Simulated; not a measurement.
Computed results, one entry a study.

```json
{"subject": "Al6Si (built on the sites of a database entry of SiB6): phonons and vibrational spectra", "lattice_ang": [[6.1489, -0.0, -0.0], [-0.0, 6.1489, 0.0], [0.0, 0.0, 6.1489]], "atoms": [["Si", 0.0, 0.0, 1.0], ["Al", 0.1974, 0.5, 0.5], ["Al", 0.5, 0.1974, 0.5], ["Al", 0.8026, 0.5, 0.5], ["Al", 0.5, 0.8026, 0.5], ["Al", 0.5, 0.5, 0.1974], ["Al", 0.5, 0.5, 0.8026]], "method": "DFT PBEsol, scalar-relativistic, plane waves, PAW", "program": "unnamed code", "settings_of_one_run": "cutoff 420 eV, 6×6×6 k-mesh, Methfessel-Paxton occupations, smearing width 0.15 eV", "cost": "4 runs, 22 s in all on 8 threads of Arm Neoverse V2, shared host (the runs of this entry)", "notes": "The structure was built from a prototype and need not be the compound’s stable phase. With no gap, or one that is small against the smearing, the frequencies hang on the k mesh and the smearing, most of all near Kohn anomalies. The starting cell was built on a prototype and not taken from a measurement, so the phase need not exist. These are harmonic frequencies at zero temperature: anharmonic shifts, linewidths and thermal expansion are left out.", "results": {"space_group_after_relaxation_within_0p01_a": "Pm-3m", "volume_per_atom": "33.2 Å³", "electronic_character": "no gap on this mesh", "highest_optical_mode_at_the_zone_centre_no_lo_to_term": "553 cm⁻¹", "lowest_optical_zone_centre_mode": "-143 cm⁻¹", "imaginary_modes_at_gamma_the_only_wavevector_solved": "yes"}}
```

[Logs are printed without paths, hosts, clocks, repeated set-up lines and the standing remarks that a program may print on its own settings, such as how far it seeks lower states.]

[Hosts, paths, dates, database ids (printed as entryN), source tags and the programs' standing remarks are cut or masked in the printed files.]
